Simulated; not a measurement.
## 1T-HfO2 on Mg(0001): work function and capacitance: cost of one run

Plane-wave DFT, PBE, built-in PAW. The cell holds 13 atoms.

The input, input.yaml:

```yaml
crystal:
  lattice:
    - [3.24, 0.0, 0.0]
    - [-1.62, 2.8059223083, 0.0]
    - [0.0, 0.0, 42.2173561292]
  atoms:
    - { symbol: Mg, position: [0.3333333333, 0.6666666667, 0.2131824639] }
    - { symbol: Mg, position: [0.0, 0.0, 0.274465186] }
    - { symbol: Mg, position: [0.3333333333, 0.6666666667, 0.3355213765] }
[... 4 atom lines left out ...]
    - { symbol: O, position: [0.0, 0.0, 0.602570564] }
    - { symbol: Hf, position: [0.3333333333, 0.6666666667, 0.625716933] }
    - { symbol: O, position: [0.6666666667, 0.3333333333, 0.6487984345] }
    - { symbol: O, position: [0.0, 0.0, 0.7405548018] }
    - { symbol: Hf, position: [0.3333333333, 0.6666666667, 0.7636694418] }
    - { symbol: O, position: [0.6666666667, 0.3333333333, 0.7867630451] }
kpoints:
  mp_grid: { grid: [12, 12, 1] }
hamiltonian:
  xc: pbe
scf:
  occupations: { method: fermi_dirac, width: 0.1 }
  convergence: { dr2_threshold: 1.0e-10 }
efield:
  axis: 3
  dipole_correction: true
  ramp_position: 0.97
  ramp_width: 0.06
  amplitude: -0.1
output:
  write_potential: true
  write_density: true
  volumetric_format: npy
```

On the command line:

```sh
$ dft run input.yaml --threads 4 --pin off --max-ram 6144MiB --backend cpu --events-out ev --progress --plain --runs-dir out
```

The cutoff in use is 420 eV. For reference, a run of the same kind (7 atoms, 19 k-points, 47 bands and 5,709 plane waves; 15 SCF cycles) took 8.4 s and 0.74 GiB on the same hardware.

What time and memory should one allow on 4 threads of Arm Neoverse V2, shared host?

A cutoff of 420 eV is a sphere of radius 10.5 Å⁻¹, so a cell of 384 Å³ holds about V·G³/6π² = 7,501 plane waves. At two electrons a band, the 154 electrons need 77 bands, and 16 more are carried. Symmetry cuts the 12×12×1 mesh from 144 to 19 points. The run has 19 k-points, 93 bands and 7,629 plane waves. Taking the work of a cycle as k-points × spins × bands × plane waves, that is 2.6 times the reference, or 22 s at the reference's 15 cycles. The run needed 19 SCF cycles, which makes it about 28 s. One copy of the wavefunctions takes 0.2 GiB at 16 bytes a coefficient, against 0.076 GiB in the reference; grids, projectors and work arrays come on top. Measured: about 33 s, with a peak of 1.5 GiB. The estimate holds within 25 %.

[Logs are printed without paths, hosts, clocks, repeated set-up lines and the standing remarks that a program may print on its own settings, such as how far it seeks lower states.]

[Hosts, paths, dates, database ids (printed as entryN), source tags and the programs' standing remarks are cut or masked in the printed files.]

[Maps of the electrostatic potential energy from the program leave out the sawtooth potential of an applied field or a dipole correction, so their vacuum need not be flat; planar profiles and work functions include it.]
